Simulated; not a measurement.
The compound is MoCl2 (1T sheet).

The cell holds 3 atoms: 1 Mo and 2 Cl. Its edges and angles: a = 3.178 Å, b = 3.178 Å, c = 30.112 Å, α = 90.0°, β = 90.0°, γ = 120.0°. Vacuum lies along c.

```xyz
3
Lattice="0.0000 2.2475 2.2475 2.2475 -2.2475 0.0000 17.3850 17.3850 -17.3850" Properties=species:S:1:pos:R:3
Mo    5.5298    5.5298   -5.5298
Cl    8.0012    5.7537   -5.7537
Cl    5.3059    5.3059   -3.0585
```

The structure was relaxed with PBE. The structure was generated from a model, not taken from a measurement. The runs that relaxed it are not among those shown. The program's search for lower electronic states was switched off, so nothing shows that the state found is the lowest. PAW set soft_2, made with PBE.

A constrained-RPA run (non-magnetic PBE; Mo d + anion p, bands v8 to c3, 6×6×1 mesh, medium accuracy) builds 11 functions on bands 11 eV wide, with 16.0 electrons in the window. The bare on-site interaction is 13.5 eV and the bare J 0.50 eV.

Question: What U and J survive the screening?

On the Mo d shell, U = 6.27 eV (46 % of the bare value), U′ = 5.48 eV, J = 0.38 eV.

The parent state is non-magnetic and the interaction static (zero frequency); U depends on the window and the orbitals, so it belongs to this model alone. A window that holds the anion p bands defines a model with explicit ligands; its U belongs to that model and is not the U of DFT+U.

Run time: 2.4 min on 8 threads of Arm Neoverse V2, shared host (SCF and constrained RPA, PBE, MoCl2, 3 atoms, k-mesh 12×12×1, cutoff 420 eV, screening k-mesh 6×6×1).

[Paths, hosts, dates, memory and timing lines, banners, echoed tables and standing remarks are left out of the program output.]

[Logs are printed without paths, hosts, clocks, repeated set-up lines and the standing remarks that a program may print on its own settings, such as how far it seeks lower states.]

[Runs of the session that timed out or met a known fault of the program may be left out.]

[Hosts, paths, dates, database ids (printed as entryN), source tags and the programs' standing remarks are cut or masked in the printed files.]
